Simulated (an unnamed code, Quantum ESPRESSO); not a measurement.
# Hf2CS2 MXene, 1 layer in a field-effect set-up, part 7 of 8

Wanted: induced charge and band edges of Hf2CS2 MXene, 1 layer beside a charged plate.

Quantum ESPRESSO 7.5; plane-wave DFT, PBE, GBRV ultrasoft pseudopotentials; geometry by the unnamed code with PAW datasets.

So far. Step 19 (Band structure: charge -0.0937 e against a gate): By band count these two levels touch or overlap: there is no gap, and they are no band edges.

### Step 21. Projections on atomic orbitals

Level of this step: projected DOS under the gate (Quantum ESPRESSO).

Projections on atomic orbitals tell which layers and orbitals hold the states near the zero of energy.

Input file pdos.in:

```
&projwfc
  prefix = 'g3'
  outdir = './out'
  filpdos = 'pdos'
  Emin = -3.452
  Emax = 2.548
  DeltaE = 0.04
  ngauss = 0
  degauss = 0.005
/
```

On the command line:

```sh
$ OMP_NUM_THREADS=1 mpirun -n 4 projwfc.x -in pdos.in > pdos.out
```

Log:

```text
[banner, memory and clock lines left out]
Program PROJWFC v.7.5 starts

          URL

     ./out/g3.save/

     IMPORTANT: XC functional enforced from input :
     Exchange-correlation= PBE
                           (   1   4   3   4   0   0   0)
     Any further DFT definition will be discarded
     Please, verify this is what you really want

     Adding charged plate to compensate the charge of the system - add_gatefield
     see PRB 89, 245406 (2014), works only for 2D systems perpendicular to z
                                i.e. 3rd lattice vector is (0,0,c)

        prefactor of the potential in [Ha a.u.]:    -0.016109
               position of the gate within cell:     0.20553
         ion-gate + gate-gate contribution to the total energy:   -13.946875
                         gate-gate contribution:     0.013416

        Adding potential to prevent charge spilling into region of the gate
        Potential is linearly increased and decreased within the first/last eopreg of block_size
        block_size =  0.14174 in units of unit cell length
        block_height =  2.00000 in Ry

     Check: negative core charge=   -0.000014

     negative rho (up, down):  2.216E-01 0.000E+00

     Adding external electric field

     Computed dipole along edir(3) :
        Dipole               -0.7956 Ry au,         -2.0221 Debye
        Dipole field         -0.0051 Ry au,

        Potential amp.        0.5416 Ry
        Total length         52.7953 bohr

     Gaussian broadening (read from input): ngauss,degauss=   0    0.005000

     Calling projwave ....
     one sub-group per band group will be used

     linear algebra parallelized on   4 procs

  Problem Sizes
  natomwfc =           38
  nx       =           19
  nbnd     =           26
  nkstot   =           19
  npwx     =         2139
  nkb      =           96

     Atomic states used for projection
     (read from pseudopotential files):

     state #   1: atom   1 (S  ), wfc  1 (l=0 m= 1)
     state #   2: atom   1 (S  ), wfc  2 (l=1 m= 1)
     state #   3: atom   1 (S  ), wfc  2 (l=1 m= 2)
     state #   4: atom   1 (S  ), wfc  2 (l=1 m= 3)
     state #   5: atom   2 (Hf ), wfc  1 (l=0 m= 1)
     state #   6: atom   2 (Hf ), wfc  2 (l=1 m= 1)
     state #   7: atom   2 (Hf ), wfc  2 (l=1 m= 2)
     state #   8: atom   2 (Hf ), wfc  2 (l=1 m= 3)
     state #   9: atom   2 (Hf ), wfc  3 (l=0 m= 1)
     state #  10: atom   2 (Hf ), wfc  4 (l=1 m= 1)
     state #  11: atom   2 (Hf ), wfc  4 (l=1 m= 2)
     state #  12: atom   2 (Hf ), wfc  4 (l=1 m= 3)
     state #  13: atom   2 (Hf ), wfc  5 (l=2 m= 1)
     state #  14: atom   2 (Hf ), wfc  5 (l=2 m= 2)
     state #  15: atom   2 (Hf ), wfc  5 (l=2 m= 3)
     state #  16: atom   2 (Hf ), wfc  5 (l=2 m= 4)
     state #  17: atom   2 (Hf ), wfc  5 (l=2 m= 5)
     state #  18: atom   3 (C  ), wfc  1 (l=0 m= 1)
     state #  19: atom   3 (C  ), wfc  2 (l=1 m= 1)
     state #  20: atom   3 (C  ), wfc  2 (l=1 m= 2)
     state #  21: atom   3 (C  ), wfc  2 (l=1 m= 3)
     state #  22: atom   4 (Hf ), wfc  1 (l=0 m= 1)
     state #  23: atom   4 (Hf ), wfc  2 (l=1 m= 1)
     state #  24: atom   4 (Hf ), wfc  2 (l=1 m= 2)
     state #  25: atom   4 (Hf ), wfc  2 (l=1 m= 3)
     state #  26: atom   4 (Hf ), wfc  3 (l=0 m= 1)
     state #  27: atom   4 (Hf ), wfc  4 (l=1 m= 1)
     state #  28: atom   4 (Hf ), wfc  4 (l=1 m= 2)
     state #  29: atom   4 (Hf ), wfc  4 (l=1 m= 3)
     state #  30: atom   4 (Hf ), wfc  5 (l=2 m= 1)
     state #  31: atom   4 (Hf ), wfc  5 (l=2 m= 2)
     state #  32: atom   4 (Hf ), wfc  5 (l=2 m= 3)
     state #  33: atom   4 (Hf ), wfc  5 (l=2 m= 4)
     state #  34: atom   4 (Hf ), wfc  5 (l=2 m= 5)
     state #  35: atom   5 (S  ), wfc  1 (l=0 m= 1)
     state #  36: atom   5 (S  ), wfc  2 (l=1 m= 1)
     state #  37: atom   5 (S  ), wfc  2 (l=1 m= 2)
     state #  38: atom   5 (S  ), wfc  2 (l=1 m= 3)

[... projections of each state ...]
Lowdin Charges:

     Atom #   1: total charge =   5.9235, s =  1.5891,
     Atom #   1: total charge =   5.9235, p =  4.3344, pz=  1.5177, px=  1.4084, py=  1.4084,
     Atom #   1: total charge =   5.9235, d =  0.0000, dz2=  0.0000, dxz=  0.0000, dyz=  0.0000, dx2-y2=  0.0000, dxy=  0.0000,
     Atom #   2: total charge =  11.9606, s =  2.4160,
     Atom #   2: total charge =  11.9606, p =  7.2251, pz=  2.4360, px=  2.3946, py=  2.3946,
     Atom #   2: total charge =  11.9606, d =  2.3196, dz2=  0.3526, dxz=  0.5466, dyz=  0.5466, dx2-y2=  0.4369, dxy=  0.4369,
     Atom #   3: total charge =   4.3182, s =  1.1415,
     Atom #   3: total charge =   4.3182, p =  3.1768, pz=  1.0945, px=  1.0411, py=  1.0411,
     Atom #   3: total charge =   4.3182, d =  0.0000, dz2=  0.0000, dxz=  0.0000, dyz=  0.0000, dx2-y2=  0.0000, dxy=  0.0000,
     Atom #   4: total charge =  11.9592, s =  2.4174,
     Atom #   4: total charge =  11.9592, p =  7.2239, pz=  2.4329, px=  2.3955, py=  2.3955,
     Atom #   4: total charge =  11.9592, d =  2.3179, dz2=  0.3491, dxz=  0.5477, dyz=  0.5477, dx2-y2=  0.4367, dxy=  0.4367,
     Atom #   5: total charge =   5.8358, s =  1.5960,
     Atom #   5: total charge =   5.8358, p =  4.2399, pz=  1.4638, px=  1.3880, py=  1.3880,
     Atom #   5: total charge =   5.8358, d =  0.0000, dz2=  0.0000, dxz=  0.0000, dyz=  0.0000, dx2-y2=  0.0000, dxy=  0.0000,
     Spilling Parameter:   0.0024
```

Numbers from this step:

- spilling of the projection: 0.0024

Gaussian width 0.005 Ry. Density of states against energy, zero at the Fermi level; read off at these points:

```csv
energy (eV),density of states (states/eV a cell)
-2.90,2.54
-2.80,6.11
-2.70,9.60
-2.68,10.4
-2.60,8.95
-2.50,7.64
-2.40,7.99
-2.30,5.56
-2.20,3.96
-2.10,4.21
-2.00,5.71
-1.96,6.80
-1.90,5.86
-1.80,4.84
-1.70,3.66
-1.60,4.23
-1.50,4.59
-1.44,5.68
-1.40,5.46
-1.30,4.31
-1.20,2.67
-1.10,3.98
-1.08,4.19
-1.00,1.23
-0.90,0.970
-0.80,2.44
-0.70,2.45
-0.60,1.52
-0.50,1.55
-0.40,1.36
-0.30,0.709
-0.20,0.769
-0.10,0.260
0.00,1.33
0.10,0.243
0.20,0.0810
0.30,1.50
0.40,2.19
0.50,0.698
0.60,0.355
0.70,1.18
0.80,0.0656
0.90,0.406
1.00,1.07
1.10,2.84
1.20,0.632
1.30,1.27
1.40,0.680
1.50,1.25
1.60,1.58
1.70,1.04
1.80,0.506
1.90,1.98
2.00,2.40
2.04,3.23
2.10,1.83
2.20,0.533
2.30,1.24
2.40,0.701
2.50,0.573
2.60,2.28
2.70,1.55
2.80,1.36
2.90,3.40
3.00,4.06
```

Projected DOS an atom over height of the atomic layer and energy from the Fermi level. Columns are the atomic layers from the bottom up.

Values in states/eV, 22 rows by 5 columns, each cell a mean:
```
0.13 1.25 0.33 1.19 0.12
0.10 0.63 0.14 0.57 0.09
0.06 0.33 0.06 0.29 0.05
0.14 0.64 0.14 0.56 0.13
0.09 0.45 0.09 0.42 0.09
0.09 0.54 0.07 0.47 0.09
0.11 0.39 0.11 0.35 0.12
0.12 0.49 0.10 0.44 0.13
0.06 0.22 0.04 0.20 0.07
0.17 0.44 0.13 0.41 0.20
0.07 0.12 0.05 0.12 0.08
0.10 0.19 0.06 0.19 0.13
0.26 0.15 0.24 0.15 0.37
0.51 0.21 0.49 0.20 0.69
0.36 0.18 0.38 0.19 0.58
0.77 0.38 0.73 0.47 1.30
1.41 0.65 0.59 0.64 1.39
1.29 0.57 0.51 0.71 1.39
1.24 0.72 0.80 0.88 1.36
1.27 0.99 1.24 1.14 1.49
1.74 1.75 2.05 1.78 1.49
1.18 0.83 0.60 0.53 0.50
```
Columns: height of the atomic layer (Å) from 11.2 to 17.0 (not evenly spaced); rows upwards: energy from the Fermi level (eV) from -3.00 to 3.04.

The atomic orbitals miss 0.2 % of the occupied states; for empty states the projections can miss much more.

On so few k points the sharp peaks and dips of the DOS are largely sampling.

### Step 22. SCF with pw.x, with smearing = gaussian, degauss = 0.005 and nosym = True

A sensitivity test on the input.

Input file g1.w0.in:

```
&control
  prefix = 'g1.w0'
  outdir = './out'
  pseudo_dir = './pseudo'
  calculation = 'scf'
  tprnfor = .true.
  tefield = .true.
  dipfield = .true.
  gate = .true.
/
&system
  ibrav = 0
  nat = 5
  ntyp = 3
  ecutwfc = 40
  ecutrho = 200
  occupations = 'smearing'
  smearing = 'gaussian'
  degauss = 0.005
  edir = 3
  emaxpos = 0.193526
  eopreg = 0.01
  eamp = 0.0
  zgate = 0.205526
  block = .true.
  block_1 = 0.134655
  block_2 = 0.276397
  block_height = 2.0
  tot_charge = -0.0375
  nbnd = 26
  nosym = .true.
/
&electrons
  conv_thr = 1e-07
  mixing_beta = 0.4
  electron_maxstep = 120
  mixing_mode = 'local-TF'
/
ATOMIC_SPECIES
  S   32.0600  s_pbe_v1.4.uspp.F.UPF
  Hf  178.4900  hf_pbe_v1.uspp.F.UPF
  C   12.0110  c_pbe_v1.2.uspp.F.UPF
CELL_PARAMETERS angstrom
  3.43759458610820 0.00000000000000 -0.00000000000000
  -1.71879729305410 2.97704423948155 -0.00000000000000
  -0.00000000000000 -0.00000000000000 28.22029853050000
ATOMIC_POSITIONS crystal
  S   0.333333333333 0.666666666667 0.398023980849
  Hf  0.666666666667 0.333333333333 0.453102098691
  C   -0.000000000000 -0.000000000000 0.499999999186
  Hf  0.333333333333 0.666666666667 0.546897901573
  S   0.666666666667 0.333333333333 0.601976019701
K_POINTS automatic
  12 12 1 0 0 0
```

On the command line:

```sh
$ OMP_NUM_THREADS=1 mpirun -n 4 pw.x -nk 4 -in g1.w0.in > g1.w0.out
```

Log:

```text
[banner, memory and clock lines left out]
Program PWSCF v.7.5 starts
[citation notice left out]

[...]
bravais-lattice index     =            0
     lattice parameter (alat)  =       6.4961  a.u.
     unit-cell volume          =    1948.9386 (a.u.)^3
     number of atoms/cell      =            5
     number of atomic types    =            3
     number of electrons       =        40.04
     number of Kohn-Sham states=           26
     kinetic-energy cutoff     =      40.0000  Ry
     charge density cutoff     =     200.0000  Ry
     scf convergence threshold =      1.0E-07
     mixing beta               =       0.4000
     number of iterations used =            8  local-TF  mixing
     Exchange-correlation= SLA  PW   PBE  PBE
                           (   1   4   3   4   0   0   0)

[...]
PseudoPot. # 1 for S  read from file:
     ./pseudo/s_pbe_v1.4.uspp.F.UPF
     Pseudo is Ultrasoft + core correction, Zval =  6.0
     Generated by new atomic code, or converted to UPF format
     Using radial grid of  907 points,  6 beta functions with:
                l(1) =   0
                l(2) =   0
                l(3) =   1
                l(4) =   1
                l(5) =   2
                l(6) =   2
     Q(r) pseudized with  8 coefficients,  rinner =    1.300   1.300   1.300
                                                       1.300   1.300

     PseudoPot. # 2 for Hf read from file:
     ./pseudo/hf_pbe_v1.uspp.F.UPF
     Pseudo is Ultrasoft + core correction, Zval = 12.0
     Generated by new atomic code, or converted to UPF format
     Using radial grid of  921 points,  8 beta functions with:
                l(1) =   0
                l(2) =   0
                l(3) =   0
                l(4) =   1
                l(5) =   1
                l(6) =   2
                l(7) =   2
                l(8) =   3
     Q(r) pseudized with  6 coefficients,  rinner =    1.200   1.200   1.200
                                                       1.200   1.200   1.200
                                                       1.200

     PseudoPot. # 3 for C  read from file:
     ./pseudo/c_pbe_v1.2.uspp.F.UPF
     Pseudo is Ultrasoft + core correction, Zval =  4.0
     Generated by new atomic code, or converted to UPF format
     Using radial grid of  721 points,  4 beta functions with:
                l(1) =   0
                l(2) =   0
                l(3) =   1
                l(4) =   1
     Q(r) pseudized with  8 coefficients,  rinner =    1.100   1.100   1.100

     atomic species   valence    mass     pseudopotential
     S                 6.00    32.06000     S ( 1.00)
     Hf               12.00   178.49000     Hf( 1.00)
     C                 4.00    12.01100     C ( 1.00)

     No symmetry found

[...]
number of k points=    74  Gaussian smearing, width (Ry)=  0.0050
[...]
Dense  grid:    93235 G-vectors     FFT dimensions: (  30,  30, 243)

     Smooth grid:    66485 G-vectors     FFT dimensions: (  27,  27, 216)

     Adding charged plate to compensate the charge of the system - add_gatefield
     see PRB 89, 245406 (2014), works only for 2D systems perpendicular to z
                                i.e. 3rd lattice vector is (0,0,c)

        prefactor of the potential in [Ha a.u.]:    -0.006447
               position of the gate within cell:     0.20553
         ion-gate + gate-gate contribution to the total energy:    -5.588168
                         gate-gate contribution:     0.002149

        Adding potential to prevent charge spilling into region of the gate
        Potential is linearly increased and decreased within the first/last eopreg of block_size
        block_size =  0.14174 in units of unit cell length
        block_height =  2.00000 in Ry

     Check: negative core charge=   -0.000014

     Initial potential from superposition of free atoms

     starting charge      35.9999, renormalised to      40.0375

     negative rho (up, down):  2.324E-01 0.000E+00

     Adding external electric field

     Computed dipole along edir(3) :
        Dipole               -0.5889 Ry au,         -1.4968 Debye
        Dipole field         -0.0038 Ry au,

        Potential amp.        0.4009 Ry
        Total length         52.7953 bohr

     Starting wfcs are   38 randomized atomic wfcs

     Self-consistent Calculation

     iteration #  1     ecut=    40.00 Ry     beta= 0.40
     Davidson diagonalization with overlap
     ethr =  1.00E-02,  avg # of iterations =  2.1

     negative rho (up, down):  2.093E-01 0.000E+00

     Adding external electric field

     Computed dipole along edir(3) :
        Dipole               -0.6561 Ry au,         -1.6677 Debye
        Dipole field         -0.0042 Ry au,

        Potential amp.        0.4467 Ry
        Total length         52.7953 bohr

     total energy              =    -383.40279329 Ry
     estimated scf accuracy    <       9.80428138 Ry

     iteration #  2     ecut=    40.00 Ry     beta= 0.40
[...]
negative rho (up, down):  1.860E-01 0.000E+00

[...]
Dipole               -0.7847 Ry au,         -1.9945 Debye
[...]
total energy              =    -382.37212403 Ry
     estimated scf accuracy    <       3.78750677 Ry

     iteration #  3     ecut=    40.00 Ry     beta= 0.40
[...]
negative rho (up, down):  1.921E-01 0.000E+00

[...]
Dipole               -0.8455 Ry au,         -2.1491 Debye
[...]
total energy              =    -382.64795118 Ry
     estimated scf accuracy    <       0.49064416 Ry

     iteration #  4     ecut=    40.00 Ry     beta= 0.40
[...]
negative rho (up, down):  2.174E-01 0.000E+00

[...]
Dipole               -0.9536 Ry au,         -2.4238 Debye
[...]
total energy              =    -382.63927261 Ry
     estimated scf accuracy    <       0.23617887 Ry

     iteration #  5     ecut=    40.00 Ry     beta= 0.40
[...]
negative rho (up, down):  2.188E-01 0.000E+00

[...]
Dipole               -0.9854 Ry au,         -2.5046 Debye
[...]
total energy              =    -382.67325603 Ry
     estimated scf accuracy    <       0.08561782 Ry

     iteration #  6     ecut=    40.00 Ry     beta= 0.40
[...]
negative rho (up, down):  2.243E-01 0.000E+00

[...]
Dipole               -1.0741 Ry au,         -2.7301 Debye
[...]
total energy              =    -382.67167921 Ry
     estimated scf accuracy    <       0.07026966 Ry

[...]
iteration # 24     ecut=    40.00 Ry     beta= 0.40
[...]
negative rho (up, down):  2.217E-01 0.000E+00

[...]
Dipole               -0.3208 Ry au,         -0.8155 Debye
[...]
total energy              =    -382.66278059 Ry
     estimated scf accuracy    <       0.00000136 Ry

     iteration # 25     ecut=    40.00 Ry     beta= 0.40
[...]
negative rho (up, down):  2.216E-01 0.000E+00

[...]
Dipole               -0.3218 Ry au,         -0.8178 Debye
[...]
total energy              =    -382.66278060 Ry
     estimated scf accuracy    <       0.00000044 Ry

     iteration # 26     ecut=    40.00 Ry     beta= 0.40
[...]
negative rho (up, down):  2.216E-01 0.000E+00

[...]
Dipole               -0.3224 Ry au,         -0.8195 Debye
[...]
total energy              =    -382.66278058 Ry
     estimated scf accuracy    <       0.00000015 Ry

     iteration # 27     ecut=    40.00 Ry     beta= 0.40
[...]
negative rho (up, down):  2.217E-01 0.000E+00

[...]
Dipole               -0.3232 Ry au,         -0.8215 Debye
[...]
End of self-consistent calculation

          k = 0.0000 0.0000 0.0000 (  8447 PWs)   bands (ev):

   -62.4606 -62.4187 -31.3080 -31.0210 -31.0121 -31.0121 -30.9582 -30.9582
   -13.8385 -13.4787 -10.9472  -6.0260  -3.8283  -3.5915  -3.5915  -2.1816
    -2.1816  -1.5195  -0.4808  -0.4808   0.7348   0.7348   1.0207   2.5129
     2.5655   2.5655

          k = 0.0000 0.0962 0.0000 (  8415 PWs)   bands (ev):

   -62.4595 -62.4179 -31.3008 -31.0520 -31.0187 -31.0055 -30.9773 -30.9618
   -13.7475 -13.4190 -10.9381  -5.8940  -4.1890  -3.5382  -3.2136  -2.6909
    -2.1910  -1.3120  -1.1884  -0.8195   0.6330   1.0702   1.3062   2.4843
     2.7003   2.8145

[...]
the Fermi energy is    -0.8574 ev

!    total energy              =    -382.66278059 Ry
     estimated scf accuracy    <       0.00000002 Ry
     smearing contrib. (-TS)   =      -0.00012567 Ry
     internal energy E=F+TS    =    -382.66265492 Ry

     The total energy is F=E-TS. E is the sum of the following terms:
     one-electron contribution =   -2867.04986705 Ry
     hartree contribution      =    1433.83608565 Ry
     xc contribution           =    -172.07184839 Ry
     ewald contribution        =    1228.21046939 Ry
     electric field correction =       0.00067352 Ry
     gate field correction     =      -5.58816804 Ry

     convergence has been achieved in  27 iterations

     negative rho (up, down):  2.217E-01 0.000E+00

     Forces acting on atoms (cartesian axes, Ry/au):

     atom    1 type  1   force =    -0.00000006    0.00000023   -0.00246089
     atom    2 type  2   force =     0.00000028   -0.00000122    0.00471103
     atom    3 type  3   force =    -0.00000009    0.00000029   -0.00285527
     atom    4 type  2   force =    -0.00000033    0.00000033    0.00159135
     atom    5 type  1   force =     0.00000020    0.00000038   -0.00098621

     Total force =     0.006317     Total SCF correction =     0.000440

[...]
```

The Fermi energy comes to -0.857 eV against -0.883 eV, on pw.x's own zeros, which move with the slab's dipole; no bands were compared.

(Continued in part 8 of 8.)

[Logs are printed without paths, hosts, clocks, repeated set-up lines and the standing remarks that a program may print on its own settings, such as how far it seeks lower states.]

[Hosts, paths, dates, database ids (printed as entryN), source tags and the programs' standing remarks are cut or masked in the printed files.]

[Maps of the electrostatic potential energy from the unnamed code leave out the sawtooth potential of an applied field or a dipole correction, so their vacuum need not be flat; planar profiles and work functions include it.]
